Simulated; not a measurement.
# Converging the field response of a Li2S (111) film

Aim: a convergence study of the equivalent conductor thickness of a Li2S (111) film, with the cost of each setting.

Method: plane-wave DFT, PBE, built-in PAW, in the first sound run; inputs show where later runs differ.

Report form: the programs' logs are mostly left out.

## Step 1: The starting structure

The cell holds 9 atoms: 6 Li and 3 S. Its edges and angles: a = 4.045 Å, b = 4.045 Å, c = 26.256 Å, α = 90.0°, β = 90.0°, γ = 120.0°. It derives from Li2S (antifluorite Li2S). Vacuum lies along c.

## Step 2: Single point, setting first choice

The first choice: the default cutoff of 420 eV, a 6×6×1 mesh, 18 Å of vacuum, 0.1 V/Å and a tight threshold. Each later run changes one input against this one; other functionals and files bring their own cutoffs.

Input file input.yaml:

```yaml
crystal:
  lattice:
    - [4.04465079, 0.0, 0.0]
    - [-2.02232539, 3.50277033, 0.0]
    - [0.0, 0.0, 26.2561088494]
  atoms:
    - { symbol: Li, position: [0.66666667, 0.33333333, 0.3427773724] }
    - { symbol: S, position: [0.33333333, 0.66666667, 0.3742218979] }
    - { symbol: Li, position: [0.0, 0.0, 0.4056664234] }
    - { symbol: Li, position: [0.33333333, 0.66666667, 0.4685554745] }
    - { symbol: S, position: [0.0, 0.0, 0.5] }
    - { symbol: Li, position: [0.66666667, 0.33333333, 0.5314445255] }
    - { symbol: Li, position: [0.0, 0.0, 0.5943335766] }
    - { symbol: S, position: [0.66666667, 0.33333333, 0.6257781021] }
    - { symbol: Li, position: [0.33333333, 0.66666667, 0.6572226276] }
kpoints:
  mp_grid: { grid: [6, 6, 1] }
hamiltonian:
  xc: pbe
scf:
  occupations: { method: fixed }
  convergence: { dr2_threshold: 1.0e-10 }
efield:
  axis: 3
  dipole_correction: true
  ramp_position: 0.97
  ramp_width: 0.06
  amplitude: 0.1
output:
  write_potential: true
  write_density: true
  volumetric_format: npy
```

Command:

```bash
$ dft run input.yaml --threads 2 --pin off --max-ram 3072MiB --backend cpu --events-out ev --progress --plain --runs-dir out
```

The job ended after 4 s (2 threads of Arm Neoverse V2, shared host; peak memory 0.46 GiB; 7.8 s of CPU time).

This step gave:

| Item | Value |
| --- | --- |
| gap on the k-mesh | 2.806 eV |
| dipole along the normal | 0.06473 e·Å |
| equivalent conductor thickness p/(ε₀AE) | 8.267 Å |

Running mean over 3.302 Å of the planar mean, with the applied field; the ramp of the sawtooth is left out. Table of electron's electrostatic potential energy less the highest filled level by z:

```tsv
z (Å)	electron's electrostatic potential energy less the highest filled level (eV)
4	3.52
5	3.62
6	3.69
7	3.50
8	1.85
9	-0.197
10	-0.704
11	-0.637
12	-0.587
13	-0.553
14	-0.533
15	-0.529
16	-0.554
17	-0.294
18	1.54
19	3.63
20	4.25
21	4.39
22	4.50
23	4.60
```

The dipole corresponds to a conductor 8.267 Å thick.

## Step 3: Run, box 26.3 Å

input.yaml: that of step 2 with these lines changed.

```diff
@@ -28,2 +28,4 @@
   amplitude: 0.1
+basis:
+  ecutwfc: "250 eV"
 output:
```

Run time: 2 s. Hardware: 2 threads; peak memory 0.34 GiB; 3.9 s of CPU time.

The dipole corresponds to a conductor 8.261 Å thick, -0.07 % from the first choice, at 0.50 times its CPU time.

## Step 4: Run, box 26.3 Å (run 2)

input.yaml: that of step 3 with these lines changed.

```diff
@@ -29,3 +29,3 @@
 basis:
-  ecutwfc: "250 eV"
+  ecutwfc: "330 eV"
 output:
```

The job ended after 3 s (2 threads; peak memory 0.38 GiB).

The dipole corresponds to a conductor 8.268 Å thick, +0.00 % from the first choice, at 0.75 times its CPU time.

## Step 5: Run, box 26.3 Å (run 3)

input.yaml: that of step 4 with these lines changed.

```diff
@@ -29,3 +29,3 @@
 basis:
-  ecutwfc: "330 eV"
+  ecutwfc: "600 eV"
 output:
```

Wall time 7.4 s (2 threads); peak memory 0.63 GiB; 14 s of CPU time.

The dipole corresponds to a conductor 8.268 Å thick, +0.00 % from the first choice, at 1.9 times its CPU time.

## Step 6: Run, box 26.3 Å (run 4)

input.yaml: that of step 5 with these lines changed.

```diff
@@ -16,3 +16,3 @@
 kpoints:
-  mp_grid: { grid: [6, 6, 1] }
+  mp_grid: { grid: [1, 1, 1] }
 hamiltonian:
@@ -28,4 +28,2 @@
   amplitude: 0.1
-basis:
-  ecutwfc: "600 eV"
 output:
```

Elapsed: 1.1 s, on 2 threads; peak memory 0.34 GiB.

The dipole corresponds to a conductor 9.748 Å thick, +17.91 % from the first choice, at 0.26 times its CPU time.

## Step 7: Single point, box 26.3 Å

input.yaml: that of step 6 with these lines changed.

```diff
@@ -16,3 +16,3 @@
 kpoints:
-  mp_grid: { grid: [1, 1, 1] }
+  mp_grid: { grid: [2, 2, 1] }
 hamiltonian:
```

It took 1.2 s on 2 threads; peak memory 0.43 GiB; 2.2 s of CPU time.

The dipole corresponds to a conductor 8.461 Å thick, +2.35 % from the first choice, at 0.28 times its CPU time.

## Step 8: Run, box 26.3 Å (run 5)

input.yaml: that of step 7 with these lines changed.

```diff
@@ -16,3 +16,3 @@
 kpoints:
-  mp_grid: { grid: [2, 2, 1] }
+  mp_grid: { grid: [3, 3, 1] }
 hamiltonian:
```

The job ended after 2.2 s (2 threads; peak memory 0.43 GiB).

The dipole corresponds to a conductor 8.283 Å thick, +0.19 % from the first choice, at 0.53 times its CPU time.

## Step 9: Run, box 26.3 Å (run 6)

input.yaml: that of step 8 with these lines changed.

```diff
@@ -16,3 +16,3 @@
 kpoints:
-  mp_grid: { grid: [3, 3, 1] }
+  mp_grid: { grid: [12, 12, 1] }
 hamiltonian:
```

The job ended after 11 s (2 threads; peak memory 0.55 GiB).

The dipole corresponds to a conductor 8.268 Å thick, +0.00 % from the first choice, at 2.9 times its CPU time.

## Step 10: Run, box 18.3 Å

The cell differs from the one that the last finished run ended in (c 26.256 → 18.256 Å).

input.yaml, the sections that differ from step 9:

```yaml
crystal:
  lattice:
    - [4.04465079, 0.0, 0.0]
    - [-2.02232539, 3.50277033, 0.0]
    - [0.0, 0.0, 18.2561088494]
  atoms:
    - { symbol: Li, position: [0.66666667, 0.33333333, 0.2738809262] }
    - { symbol: S, position: [0.33333333, 0.66666667, 0.3191047409] }
    - { symbol: Li, position: [0.0, 0.0, 0.3643285557] }
    - { symbol: Li, position: [0.33333333, 0.66666667, 0.4547761852] }
    - { symbol: S, position: [0.0, 0.0, 0.5] }
    - { symbol: Li, position: [0.66666667, 0.33333333, 0.5452238148] }
    - { symbol: Li, position: [0.0, 0.0, 0.6356714443] }
    - { symbol: S, position: [0.66666667, 0.33333333, 0.6808952591] }
    - { symbol: Li, position: [0.33333333, 0.66666667, 0.7261190738] }
kpoints:
  mp_grid: { grid: [6, 6, 1] }
# hamiltonian, scf, efield, output: as in step 9
```

Wall time 3 s (2 threads); peak memory 0.39 GiB.

The dipole corresponds to a conductor 8.255 Å thick, -0.14 % from the first choice, at 0.75 times its CPU time.

## Step 11: Single point, box 22.3 Å

The cell differs from the one that the last finished run ended in (c 18.256 → 22.256 Å).

input.yaml, the sections that differ from step 10:

```yaml
crystal:
  lattice:
    - [4.04465079, 0.0, 0.0]
    - [-2.02232539, 3.50277033, 0.0]
    - [0.0, 0.0, 22.2561088494]
  atoms:
    - { symbol: Li, position: [0.66666667, 0.33333333, 0.3145203884] }
    - { symbol: S, position: [0.33333333, 0.66666667, 0.3516163107] }
    - { symbol: Li, position: [0.0, 0.0, 0.3887122331] }
    - { symbol: Li, position: [0.33333333, 0.66666667, 0.4629040777] }
    - { symbol: S, position: [0.0, 0.0, 0.5] }
    - { symbol: Li, position: [0.66666667, 0.33333333, 0.5370959223] }
    - { symbol: Li, position: [0.0, 0.0, 0.6112877669] }
    - { symbol: S, position: [0.66666667, 0.33333333, 0.6483836893] }
    - { symbol: Li, position: [0.33333333, 0.66666667, 0.6854796116] }
# kpoints, hamiltonian, scf, efield, output: as in step 10
```

Elapsed: 3.8 s, on 2 threads; peak memory 0.43 GiB.

The dipole corresponds to a conductor 8.268 Å thick, +0.01 % from the first choice, at 0.93 times its CPU time.

## Step 12: Single point, box 34.3 Å

The cell differs from the one that the last finished run ended in (c 22.256 → 34.256 Å).

input.yaml, the sections that differ from step 11:

```yaml
crystal:
  lattice:
    - [4.04465079, 0.0, 0.0]
    - [-2.02232539, 3.50277033, 0.0]
    - [0.0, 0.0, 34.2561088494]
  atoms:
    - { symbol: Li, position: [0.66666667, 0.33333333, 0.379494357] }
    - { symbol: S, position: [0.33333333, 0.66666667, 0.4035954856] }
    - { symbol: Li, position: [0.0, 0.0, 0.4276966142] }
    - { symbol: Li, position: [0.33333333, 0.66666667, 0.4758988714] }
    - { symbol: S, position: [0.0, 0.0, 0.5] }
    - { symbol: Li, position: [0.66666667, 0.33333333, 0.5241011286] }
    - { symbol: Li, position: [0.0, 0.0, 0.5723033858] }
    - { symbol: S, position: [0.66666667, 0.33333333, 0.5964045144] }
    - { symbol: Li, position: [0.33333333, 0.66666667, 0.620505643] }
# kpoints, hamiltonian, scf, efield, output: as in step 11
```

The job ended after 5.5 s (2 threads; peak memory 0.53 GiB; 11 s of CPU time).

The dipole corresponds to a conductor 8.267 Å thick, +0.00 % from the first choice, at 1.4 times its CPU time.

## Step 13: Run, box 26.3 Å (run 7)

input.yaml, the sections that differ from step 12:

```yaml
crystal:
  lattice:
    - [4.04465079, 0.0, 0.0]
    - [-2.02232539, 3.50277033, 0.0]
    - [0.0, 0.0, 26.2561088494]
  atoms:
    - { symbol: Li, position: [0.66666667, 0.33333333, 0.3427773724] }
    - { symbol: S, position: [0.33333333, 0.66666667, 0.3742218979] }
    - { symbol: Li, position: [0.0, 0.0, 0.4056664234] }
    - { symbol: Li, position: [0.33333333, 0.66666667, 0.4685554745] }
    - { symbol: S, position: [0.0, 0.0, 0.5] }
    - { symbol: Li, position: [0.66666667, 0.33333333, 0.5314445255] }
    - { symbol: Li, position: [0.0, 0.0, 0.5943335766] }
    - { symbol: S, position: [0.66666667, 0.33333333, 0.6257781021] }
    - { symbol: Li, position: [0.33333333, 0.66666667, 0.6572226276] }
efield:
  axis: 3
  dipole_correction: true
  ramp_position: 0.97
  ramp_width: 0.06
  amplitude: 0.005
# kpoints, hamiltonian, scf, output: as in step 12
```

Elapsed: 4.1 s, on 2 threads; peak memory 0.46 GiB.

The dipole corresponds to a conductor 8.267 Å thick, -0.00 % from the first choice, at 1.0 times its CPU time.

## Step 14: Run, box 26.3 Å (run 8)

input.yaml: that of step 13 with these lines changed.

```diff
@@ -27,3 +27,3 @@
   ramp_width: 0.06
-  amplitude: 0.005
+  amplitude: 0.03
 output:
```

Wall time 4 s (2 threads); peak memory 0.45 GiB.

The dipole corresponds to a conductor 8.266 Å thick, -0.02 % from the first choice, at 1.0 times its CPU time.

## Step 15: Run, box 26.3 Å (run 9)

input.yaml: that of step 14 with these lines changed.

```diff
@@ -27,3 +27,3 @@
   ramp_width: 0.06
-  amplitude: 0.03
+  amplitude: 0.3
 output:
```

Run time: 4.3 s. Hardware: 2 threads; peak memory 0.46 GiB; 8.3 s of CPU time.

The dipole corresponds to a conductor 8.283 Å thick, +0.19 % from the first choice, at 1.1 times its CPU time.

## Step 16: Single point, box 26.3 Å (run 2)

input.yaml: that of step 15 with these lines changed.

```diff
@@ -21,3 +21,3 @@
   occupations: { method: fixed }
-  convergence: { dr2_threshold: 1.0e-10 }
+  convergence: { dr2_threshold: 0.0001 }
 efield:
@@ -27,3 +27,3 @@
   ramp_width: 0.06
-  amplitude: 0.3
+  amplitude: 0.1
 output:
```

Run time: 3.7 s. Hardware: 2 threads; peak memory 0.45 GiB; 7.2 s of CPU time.

The dipole corresponds to a conductor 8.168 Å thick, -1.20 % from the first choice, at 0.92 times its CPU time.

## Step 17: Run, box 26.3 Å (run 10)

input.yaml: that of step 16 with these lines changed.

```diff
@@ -21,3 +21,3 @@
   occupations: { method: fixed }
-  convergence: { dr2_threshold: 0.0001 }
+  convergence: { dr2_threshold: 1.0e-06 }
 efield:
```

The job ended after 4 s (2 threads; peak memory 0.45 GiB).

The dipole corresponds to a conductor 8.264 Å thick, -0.04 % from the first choice, at 0.99 times its CPU time.

## Step 18: Single point, box 26.3 Å (run 3)

input.yaml: that of step 17 with these lines changed.

```diff
@@ -21,3 +21,3 @@
   occupations: { method: fixed }
-  convergence: { dr2_threshold: 1.0e-06 }
+  convergence: { dr2_threshold: 1.0e-08 }
 efield:
```

The job ended after 4.2 s (2 threads; peak memory 0.46 GiB).

The dipole corresponds to a conductor 8.267 Å thick, +0.00 % from the first choice, at 1.0 times its CPU time.

## Step 19: Run, box 26.3 Å (run 11)

This step: plane-wave DFT, LDA, built-in PAW.

input.yaml: that of step 18 with these lines changed.

```diff
@@ -18,6 +18,6 @@
 hamiltonian:
-  xc: pbe
+  xc: lda
 scf:
   occupations: { method: fixed }
-  convergence: { dr2_threshold: 1.0e-08 }
+  convergence: { dr2_threshold: 1.0e-10 }
 efield:
```

Run time: 4.1 s. Hardware: 2 threads; peak memory 0.46 GiB; 8 s of CPU time.

The dipole corresponds to a conductor 8.324 Å thick, +0.69 % from the first choice, at 1.0 times its CPU time.

## Step 20: Run, box 26.3 Å (run 12)

This step: plane-wave DFT, r2SCAN, built-in PAW.

input.yaml: that of step 19 with these lines changed.

```diff
@@ -18,3 +18,3 @@
 hamiltonian:
-  xc: lda
+  xc: r2scan
 scf:
```

Elapsed: 16 s, on 2 threads; peak memory 0.96 GiB.

The dipole corresponds to a conductor 8.072 Å thick, -2.37 % from the first choice, at 4.1 times its CPU time.

## Step 21: Single point, box 26.3 Å (run 4)

This step: plane-wave DFT, PBE, norm-conserving.

input.yaml: that of step 20 with these lines changed.

```diff
@@ -18,3 +18,4 @@
 hamiltonian:
-  xc: r2scan
+  xc: pbe
+  pseudopotentials: { kind: nc }
 scf:
```

Run time: 15 s. Hardware: 2 threads; peak memory 1 GiB; 30 s of CPU time.

The dipole corresponds to a conductor 8.267 Å thick, -0.00 % from the first choice, at 3.9 times its CPU time.

## Step 22: Single point, box 26.3 Å (run 5)

This step: plane-wave DFT, PBE, JTH PAW.

input.yaml: that of step 21 with these lines changed.

```diff
@@ -19,3 +19,3 @@
   xc: pbe
-  pseudopotentials: { kind: nc }
+  pseudopotentials: { kind: paw, source: jth }
 scf:
```

Run time: 21 s. Hardware: 2 threads; peak memory 1.3 GiB; 42 s of CPU time.

The dipole corresponds to a conductor 8.270 Å thick, +0.03 % from the first choice, at 5.4 times its CPU time.

## Step 23: Side by side

Times are for 2 threads of Arm Neoverse V2, shared host. The runs compared:

```tsv
no.	setting	equivalent conductor thickness p/(ε₀AE) (Å)	time	memory (GiB)
1	first choice	8.267	4 s	0.46
2	cutoff 250 eV	8.261	2 s	0.34
3	cutoff 330 eV	8.268	3 s	0.38
4	cutoff 600 eV	8.268	7.4 s	0.63
5	mesh 1x1	9.748	1.1 s	0.34
6	mesh 2x2	8.461	1.2 s	0.43
7	mesh 3x3	8.283	2.2 s	0.43
8	mesh 12x12	8.268	11 s	0.55
9	vacuum 10 Å	8.255	3 s	0.39
10	vacuum 14 Å	8.268	3.8 s	0.43
11	vacuum 26 Å	8.267	5.5 s	0.53
12	field 0.005 V/Å	8.267	4.1 s	0.46
13	field 0.03 V/Å	8.266	4 s	0.45
14	field 0.3 V/Å	8.283	4.3 s	0.46
15	SCF threshold 1e-04 eV	8.168	3.7 s	0.45
16	SCF threshold 1e-06 eV	8.264	4 s	0.45
17	SCF threshold 1e-08 eV	8.267	4.2 s	0.46
18	LDA, built-in PAW (420 eV)	8.324	4.1 s	0.46
19	r2SCAN, built-in PAW (500 eV)	8.072	16 s	0.96
20	PBE, norm-conserving (1034 eV)	8.267	15 s	1.0
21	PBE, JTH PAW (1170 eV)	8.270	21 s	1.3
```

## Step 24: What came out

* equivalent conductor thickness, first choice: 8.267 Å
* equivalent conductor thickness, cutoff 600 eV: 8.268 Å
* equivalent conductor thickness, mesh 1x1: 9.748 Å
* equivalent conductor thickness, mesh 2x2: 8.461 Å
* equivalent conductor thickness, vacuum 26 Å: 8.267 Å
* equivalent conductor thickness, SCF threshold 1e-04 eV: 8.168 Å
* equivalent conductor thickness, LDA, built-in PAW (420 eV): 8.324 Å
* equivalent conductor thickness, r2SCAN, built-in PAW (500 eV): 8.072 Å

**Reading.** The first choice gives 8.27 Å. Numerical settings off by more than 1 % against it: mesh 1x1 (+17.9 %), mesh 2x2 (+2.3 %) and SCF threshold 1e-04 eV (-1.2 %). The cheapest single change that stays within 0.5 % is cutoff 250 eV, at 50 % of the CPU time. Functionals and files move it by +0.7 % (LDA, built-in PAW (420 eV)), -2.4 % (r2SCAN, built-in PAW (500 eV)), under 0.1 % (PBE, norm-conserving (1034 eV)) and under 0.1 % (PBE, JTH PAW (1170 eV)). The film is symmetric and its atoms are held, so the dipole is the electronic response to the field alone. Times of a few seconds on a shared host rank the settings only roughly. In 1 run of the series (vacuum 10 Å) the program warns that electrons reach the sawtooth's ramp, which makes dipole and work function less sure.

[Logs are printed without paths, hosts, clocks, repeated set-up lines and the standing remarks that a program may print on its own settings, such as how far it seeks lower states.]

[Hosts, paths, dates, database ids (printed as entryN), source tags and the programs' standing remarks are cut or masked in the printed files.]

[Maps of the electrostatic potential energy from the program leave out the sawtooth potential of an applied field or a dipole correction, so their vacuum need not be flat; planar profiles and work functions include it.]
